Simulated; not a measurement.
# (ZnSe)3(BeTe)1 [001] superlattice, started as zinc blende: from the cell to its phonons, part 2 of 3

Task: relax (ZnSe)3(BeTe)1 [001] superlattice, started as zinc blende, then find its harmonic phonons.

DFT PBEsol, scalar-relativistic, plane waves, PAW.

So far. Step 4 (Tight relaxation): The largest force component left is 0.29 meV/Å and the pressure is 0.000 GPa, within the tolerances set. The cell now holds 22.25 Å³/atom. The relaxed cell has a, b, c = 3.964, 3.979, 11.283 Å (conventional setting).

The structure was built from a prototype and need not be the compound's stable phase.

In doubt: the program warns that the response may not be converged on this k-mesh, which bears on the force constants and all frequencies.

**5. Linear response at the zone centre**

The zone centre is the only wavevector solved here; it holds the modes that light can see, as far as symmetry allows. The response to a homogeneous field gives the Born charges and the dielectric tensor, and its change with displacement the Raman tensors.

input.yaml

```yaml
crystal:
  lattice:
    - [2.8135970487, 2.8135970487, 0.0]
    - [-2.8029376483, 2.8029376483, 0.0]
    - [0.0, 0.0, 11.2831085828]
  atoms:
    - { symbol: Be, position: [0.5, 0.5, 0.7355515111] }
    - { symbol: Se, position: [0.5, 0.0, 0.1292619136] }
    - { symbol: Se, position: [1.0, 0.5, 0.3799982592] }
    - { symbol: Se, position: [0.5, 0.0, 0.6319487862] }
    - { symbol: Te, position: [1.0, 0.5, 0.8580348014] }
    - { symbol: Zn, position: [0.0, 0.0, 0.0043834009] }
    - { symbol: Zn, position: [0.5, 0.5, 0.2551674633] }
    - { symbol: Zn, position: [0.0, 0.0, 0.5056538641] }
kpoints:
  mp_grid: { grid: [8, 8, 2] }
hamiltonian:
  xc: pbesol
scf:
  occupations: { method: fixed }
output:
  eigenvalues: true
phonons:
  method: dfpt
  dielectric: true
  rigid_motions: translations
  raman: true
```

Launch:

```sh
$ dft run input.yaml --threads 8 --pin off --max-ram 14336MiB --backend cpu --events-out ev --progress --plain --runs-dir out
```

Numbers of over 12 decimals in the logs are rounded to 6 here.

Output:

```text
[...]
Crystal: 8 atoms, lattice volume = 177.965 Å³
Basis set: ecut = 420 eV, 3465 PW (Γ), exchange–correlation on 54×54×160 points (8 copies of the dense FFT grid, shifted against one another)
Bands: 62, of which v1, the nominal top of the filled ones, is band 51 counted from 1 (50 counted from 0)
Symmetry: 4 space group operations
k-points: 68 of 128 (irreducible under 1 space group operation, time reversal used)
[...]
SCF iter   1: F=—  HF=-33111.915502 eV  |F-HF|=—  |Δ(HF+E_count)|=         —  Δρ=3.48e-3  dr2=2.37e-2  ethr=1.77e-3  ⟨swp⟩=5.6  Hψ=14752  notcnv=0  defer=573
[...]
SCF iter  13: F=-33111.907332 eV  HF=-33111.907332 eV  |F-HF|=3.64e-11  |Δ(HF+E_count)|=  1.46e-11  Δρ=1.43e-7  dr2=2.96e-11  ethr=1.00e-12  ⟨swp⟩=6.2  Hψ=21908  notcnv=0
SCF 1 converged in 13 iterations: F = -33111.907332 eV  dr2 = 2.96e-11
[...]
DFPT response loops at Γ: preconditioner auto → Resta (q_TF=auto, 2.487 Å⁻¹)  ε∞=6.8 (no band partly filled); β = 1.00, the filter's whole step (`scf.mixing.beta` (0.50) is not read by the response loops at its default; to damp them type it under 1.00, their step now; it binds the ground state too); Broyden in place of MSR1
── the response to a field inside a basis, on 14×14×6 k-points: an SCF that follows is theirs, and a resumed run solves both again ──
Bands: 52, of which v1, the nominal top of the filled ones, is band 51 counted from 1 (50 counted from 0)
k-points: 147
[...]
Eigensolver: Dense (147 Hₖ)
SCF iter   1: F=—  HF=-33111.659580 eV  |F-HF|=—  |Δ(HF+E_count)|=         —  Δρ=5.18e-4  dr2=1.83e-4  ethr=1.00e-1
[...]
SCF iter  10: F=-33111.659607 eV  HF=-33111.659607 eV  |F-HF|=1.46e-11  |Δ(HF+E_count)|=  1.09e-10  Δρ=8.20e-8  dr2=1.43e-11  ethr=1.00e-12
SCF 1 converged in 10 iterations: F = -33111.659607 eV  dr2 = 1.43e-11
[...]
WARN: field response: the Raman tensors and χ⁽²⁾ stand inside a basis, whose 14×14×6 points do not settle the susceptibility there: take them as unconverged, whatever they are read to err by, and compare with a denser kpoints.mp_grid
WARN: field response: inside a basis, on 14×14×6 points, no mesh in reach settles it: take ε∞, Z* and everything formed from them with what they may err, as stated (eps_inf_uncertainty, zstar_uncertainty_e), and compare with field_mesh: kpoints on a denser kpoints.mp_grid
WARN: field response: ε∞ stands inside a basis, on 14×14×6 points; the force constants stand on the 8×8×2 k-mesh, whose period is 9.07 times the interband length at k = (0.0000, 0.0000, 0.0000), direct gap 1.313 eV, under 14: take them and everything formed from them as unconverged, and compare with a denser kpoints.mp_grid
SCF converged after 13 iterations
Free energy (F): -33111.907332 eV
[...]
Internal energy: -33111.907332 eV  (E = F + TS)
E sigma→0 (E₀):  -33111.907332 eV
Fermi energy:    7.341313 eV
[...]
--- Band table (eV; the first three rows and the last of 68) ---
  k-point 0: bands = [... 47 lower, 6.0394, 6.9678, 7.1043, 7.3413, 8.6540, 9.5586, 10.2281, 10.3693, ... 7 higher]
  k-point 1: bands = [... 47 lower, 6.3333, 6.4009, 6.7752, 7.1520, 9.3487, 9.8427, 10.0584, 10.2888, ... 7 higher]
  k-point 2: bands = [... 47 lower, 5.8620, 6.3735, 6.7601, 7.0516, 9.3220, 9.9091, 10.5710, 10.7586, ... 7 higher]
  k-point 67: bands = [... 47 lower, 4.3662, 4.3823, 4.5433, 4.6719, 10.4320, 10.5047, 10.5612, 10.6113, ... 7 higher]
--- Phonons (Γ-DFPT): 16 representative perturbations + reference, on 68 of 128 k-points (Σ response iterations 71) ---
  k mesh reduced under 1 symmetry operation, with k and −k counted as one. Each operation leaves every solved perturbation unchanged. A smaller set is not considered because the run solves the response to a homogeneous field
  ASR residual: 1.235e-4 → 0.000e0 eV/Å²; symmetrization residual: 6.570e-6 eV/Å²
  ASR residual per site (eV/Å²): 5.61e-5 3.87e-6 2.29e-5 4.80e-6 1.44e-5 1.01e-4 8.27e-5 1.23e-4
  Γ frequencies (cm⁻¹): 0.00 0.00 0.00 56.19 57.86 62.11 62.33 78.88 89.33 108.50 121.32 183.85 190.63 206.13 208.16 209.18 209.34 212.06 212.70 222.28 235.42 371.09 453.85 494.79
  ε∞ (high-frequency dielectric tensor):
        7.492191    -0.063301     0.000000
       -0.063301     7.492191    -0.000000
        0.000000    -0.000000     7.517715
  ε⁰ (static dielectric tensor: ions relaxed, cell fixed):
       10.171413    -0.262251     0.000000
       -0.262251    10.171413     0.000000
        0.000000     0.000000     9.957179
  ε⁰ − ε∞ (ionic part):
        2.679222    -0.198950     0.000000
       -0.198950     2.679222     0.000000
        0.000000     0.000000     2.439464
  softest optical mode at Γ: 56.19 cm⁻¹; the repairs (sum rule, projections) moved no ω² at Γ by more than (2.57 cm⁻¹)²
  Born effective charges Z* (e; rows j = field, columns β = displacement):
    site 0:
         1.67855   -0.12466    0.00000
        -0.12466    1.67855   -0.00000
         0.00000   -0.00000    1.34139
    site 1:
        -2.02643    0.01819   -0.00000
         0.01819   -2.02643    0.00000
         0.00000    0.00000   -2.00792
    site 2:
        -1.99713   -0.01616   -0.00000
        -0.01616   -1.99713    0.00000
         0.00000   -0.00000   -2.08869
    site 3:
        -2.06133    0.13143    0.00000
         0.13143   -2.06133    0.00000
         0.00000    0.00000   -1.76101
    site 4:
        -1.46844   -0.05981    0.00000
        -0.05981   -1.46844    0.00000
        -0.00000    0.00000   -1.67246
    site 5:
         1.86549    0.07328    0.00000
         0.07328    1.86549   -0.00000
        -0.00000   -0.00000    1.98922
    site 6:
         2.01291   -0.00648   -0.00000
        -0.00648    2.01291   -0.00000
        -0.00000   -0.00000    2.05799
    site 7:
         1.99638   -0.01580    0.00000
        -0.01580    1.99638   -0.00000
         0.00000   -0.00000    2.14148
  Z* charge neutrality: 2.291e-2 e pre-enforcement
  solved inside a basis spanned on kpoints, on 14×14×6 k-points transformed towards the longest dipole, which do not settle them: ε∞ is read to err by 9.6e-2, Z* by 7.2e-2 e (field_mesh: kpoints solves on kpoints); Z* is corrected for what the basis lacks
  Raman tensors (in the event stream and the table raman_tensors.tsv): an entry may err by 1.3e0 Å², one of the second-order susceptibility by 5.0e0 pm/V (basis, points and sum rule); their sum over the sites missed zero by 9.823e-3 Å² ahead of its enforcement
  optical modes at Γ without the LO–TO term, one row a degenerate level:
      ω (cm⁻¹)  modes    IR ((D/Å)²/amu)  static Raman (Å⁴/amu)  depolarisation
         56.19      1             0.0083                 2.1875           0.750
         57.86      1             0.0013                 0.0625           0.750
         62.11      1             0.0032                 0.5913           0.750
         62.33      1             0.0077                 0.5605           0.750
         78.88      1             0.0753                11.8159           0.750
         89.33      1             0.1689                27.2616           0.750
        108.50      1             0.0185                16.3494           0.023
        121.32      1             0.0549                 0.5626           0.268
        183.85      1             0.0118                47.8795           0.026
        190.63      1             0.4682                17.6856           0.750
        206.13      1             3.7392                 9.8241           0.239
        208.16      1             1.2543                13.6407           0.750
        209.18      1             4.8027                 0.0000               —
        209.34      1             5.6694                 0.0849           0.750
        212.06      1             0.7915                 0.0584           0.750
        212.70      1             0.0263                 4.4476           0.750
        222.28      1             4.4867                 4.7460           0.433
        235.42      1             0.0015               103.2976           0.025
        371.09      1            10.2089               146.7008           0.750
        453.85      1             7.1553               154.3530           0.750
        494.79      1             4.6667               252.0388           0.114
  optical modes at Γ + LO–TO along q̂ = [1.0000, 0.0000, 0.0000]:
      ω (cm⁻¹)  modes    IR ((D/Å)²/amu)  static Raman (Å⁴/amu)  depolarisation
         56.23      1             0.0061                 2.0802           0.750
         57.87      1             0.0010                 0.0812           0.750
         62.13      1             0.0027                 0.5268           0.750
         62.37      1             0.0055                 0.5125           0.750
         79.15      1             0.0606                10.6120           0.750
         89.89      1             0.1248                26.8591           0.750
        108.50      1             0.0185                16.3494           0.023
        121.32      1             0.0549                 0.5626           0.268
        183.85      1             0.0118                47.8795           0.026
        191.02      1             0.2922                17.7830           0.750
        206.13      1             3.7392                 9.8241           0.239
        208.28      1             0.5856                13.0760           0.750
        209.26      1             5.0879                 0.0902           0.750
        211.85      1             0.5305                 0.1223           0.750
        212.69      1             0.0178                 4.2183           0.750
        222.28      1             4.4867                 4.7460           0.433
        230.01      1             5.0986                17.8342           0.750
        235.42      1             0.0015               103.2976           0.025
        382.02      1            11.0084               188.2540           0.750
        461.39      1             7.8196               270.4403           0.750
[...]
optical modes at Γ + LO–TO along q̂ = [0.0000, 1.0000, 0.0000]:
      ω (cm⁻¹)  modes    IR ((D/Å)²/amu)  static Raman (Å⁴/amu)  depolarisation
[...]
optical modes at Γ + LO–TO along q̂ = [0.0000, 0.0000, 1.0000]:
      ω (cm⁻¹)  modes    IR ((D/Å)²/amu)  static Raman (Å⁴/amu)  depolarisation
[...]
183.87      1             0.0025                46.6883           0.027
        190.63      1             0.4682                17.6856           0.750
        208.16      1             1.2543                13.6407           0.750
        209.18      1             4.8027                 0.0000               —
        209.34      1             5.6694                 0.0849           0.750
        211.65      1             0.4308                 5.2564           0.529
        212.06      1             0.7915                 0.0584           0.750
        212.70      1             0.0263                 4.4476           0.750
        235.41      1             0.0039               101.6621           0.022
        244.45      1             7.1931                45.7898           0.738
        371.09      1            10.2089               146.7008           0.750
        453.85      1             7.1553               154.3530           0.750
        502.76      1             5.3140               393.1361           0.175
```

Elapsed: 26 min, on 8 threads of Intel Xeon Platinum 8488C (Sapphire Rapids), shared host; peak memory 6.1 GiB; 2.8 h of CPU time.

Numbers from this step:

```yaml
sum_rule_residual_before_enforcement: 1.23e-4 eV/Å²
miss_of_the_charge_sum_rule: 0.02291 e
estimated_error_of_the_dielectric_tensor: 0.09637
estimated_error_of_the_born_charges: 0.07166 e
point_group: mm2
highest_optical_mode_at_the_zone_centre_no_lo_to_term: 494.8 cm⁻¹
lowest_optical_zone_centre_mode: 56.19 cm⁻¹
mean_high_frequency_dielectric_constant: 7.501
largest_born_charge_third_of_the_trace: 2.045 e
mean_static_dielectric_constant: 10.1
top_of_the_zone_centre_spectrum_with_the_field: 502.8 cm⁻¹
```

Without the LO-TO term. Patterns of degenerate modes are one choice out of their space. Modes at Γ, with each element's share of the kinetic energy:

```csv
mode,frequency (cm⁻¹),symmetry,Be %,Se %,Te %,Zn %
1,0.0,acoustic,2,42,22,34
2,0.0,acoustic,2,42,22,34
3,0.0,acoustic,2,42,22,34
4,56.2,B1,0,20,35,46
5,57.9,B2,1,39,15,44
6,62.1,B2,0,40,7,53
7,62.3,B1,0,45,0,54
8,78.9,B2,2,16,49,33
9,89.3,B1,8,75,2,14
10,108.5,A1,0,26,39,35
11,121.3,A1,1,59,8,31
12,183.8,A1,0,73,21,6
13,190.6,B1,0,2,40,58
14,206.1,A1,0,19,3,78
15,208.2,B2,0,55,1,44
16,209.2,B1,0,50,0,50
17,209.3,B2,0,50,0,50
18,212.1,B1,0,56,0,44
19,212.7,B2,0,59,0,41
20,222.3,A1,0,42,0,58
21,235.4,A1,0,38,5,57
22,371.1,B1,90,10,0,0
23,453.9,B2,94,0,5,0
24,494.8,A1,96,2,1,0
```

Displacements in mode 4 (56.2 cm⁻¹), the largest set to 1:
```
Be1  0.21 -0.21  0.00
Se2 -0.49  0.49  0.00
Se3 -0.68  0.68  0.00
Se4  0.06 -0.06  0.00
Te5  0.88 -0.88  0.00
Zn6  1.00 -1.00  0.00
Zn7 -0.67  0.67  0.00
Zn8 -0.74  0.74  0.00
```

Displacements in mode 16 (209.2 cm⁻¹), the largest set to 1:
```
Be1  0.04 -0.04  0.00
Se2  0.93 -0.93  0.00
Se3  0.37 -0.37  0.00
Se4 -0.05  0.05  0.00
Te5  0.06 -0.06  0.00
Zn6 -0.21  0.21  0.00
Zn7 -1.00  1.00  0.00
Zn8 -0.41  0.41  0.00
```

High-frequency dielectric tensor, which the program warns is not settled by the k meshes in reach. Tensor:

```
        x       y      z
x   7.492  -0.063      0
y  -0.063   7.492      0
z       0       0  7.518
```

Static dielectric tensor, which the program warns is not settled by the k meshes in reach. Tensor:

|  | x | y | z |
| --- | --- | --- | --- |
| x | 10.17 | -0.262 | 0 |
| y | -0.262 | 10.17 | 0 |
| z | 0 | 0 | 9.957 |

Optical modes at the zone centre, without and with the macroscopic field of the longitudinal modes; each column is sorted by frequency, so a row need not hold one and the same mode. Modes with and without the field, by row:

```csv
rank among optical modes,no field (cm⁻¹),"q along (1, 0, 0) (cm⁻¹)","q along (0, 0, 1) (cm⁻¹)"
1,56.2,56.2,56.2
2,57.9,57.9,57.9
3,62.1,62.1,62.1
4,62.3,62.4,62.3
5,78.9,79.2,78.9
6,89.3,89.9,89.3
7,108.5,108.5,108.6
8,121.3,121.3,121.6
9,183.8,183.8,183.9
10,190.6,191,190.6
11,206.1,206.1,208.2
12,208.2,208.3,209.2
13,209.2,209.3,209.3
14,209.3,211.8,211.7
15,212.1,212.7,212.1
16,212.7,222.3,212.7
17,222.3,230,235.4
18,235.4,235.4,244.4
19,371.1,382,371.1
20,453.9,461.4,453.9
21,494.8,494.8,502.8
```

Born charge (rows field, columns displacement) (e), principal values of the symmetric part by kind of site:

| atom | atoms with these values | low | middle | high | mean |
| --- | --- | --- | --- | --- | --- |
| Be1 | 1 | 1.34 | 1.55 | 1.80 | 1.57 |
| Se2 | 1 | -2.04 | -2.01 | -2.01 | -2.02 |
| Se3 | 1 | -2.09 | -2.01 | -1.98 | -2.03 |
| Se4 | 1 | -2.19 | -1.93 | -1.76 | -1.96 |
| Te5 | 1 | -1.67 | -1.53 | -1.41 | -1.54 |
| Zn6 | 1 | 1.79 | 1.94 | 1.99 | 1.91 |
| Zn7 | 1 | 2.01 | 2.02 | 2.06 | 2.03 |
| Zn8 | 1 | 1.98 | 2.01 | 2.14 | 2.04 |

In full for Se4:

```
-2.06  0.13  0.00
 0.13 -2.06  0.00
 0.00  0.00 -1.76
```

Transverse modes. Lines of the infrared spectrum (strongest = 100):

| position (cm⁻¹) | lines merged | relative intensity |
| --- | --- | --- |
| 56 | 1 | 0.1 |
| 58 | 1 | 0.0 |
| 62 | 2 | 0.1 |
| 79 | 1 | 0.7 |
| 89 | 1 | 1.6 |
| 108 | 1 | 0.2 |
| 121 | 1 | 0.5 |
| 184 | 1 | 0.1 |
| 191 | 1 | 4.5 |
| 206 | 1 | 36 |
| 208 | 1 | 12 |
| 209 | 2 | 100 |
| 212 | 1 | 7.6 |
| 213 | 1 | 0.3 |
| 222 | 1 | 43 |
| 235 | 1 | 0.0 |
| 371 | 1 | 97 |
| 454 | 1 | 68 |
| 495 | 1 | 45 |

[end of part 2 of 3]

[Logs are printed without paths, hosts, clocks, repeated set-up lines and the standing remarks that a program may print on its own settings, such as how far it seeks lower states.]

[Hosts, paths, dates, database ids (printed as entryN), source tags and the programs' standing remarks are cut or masked in the printed files.]
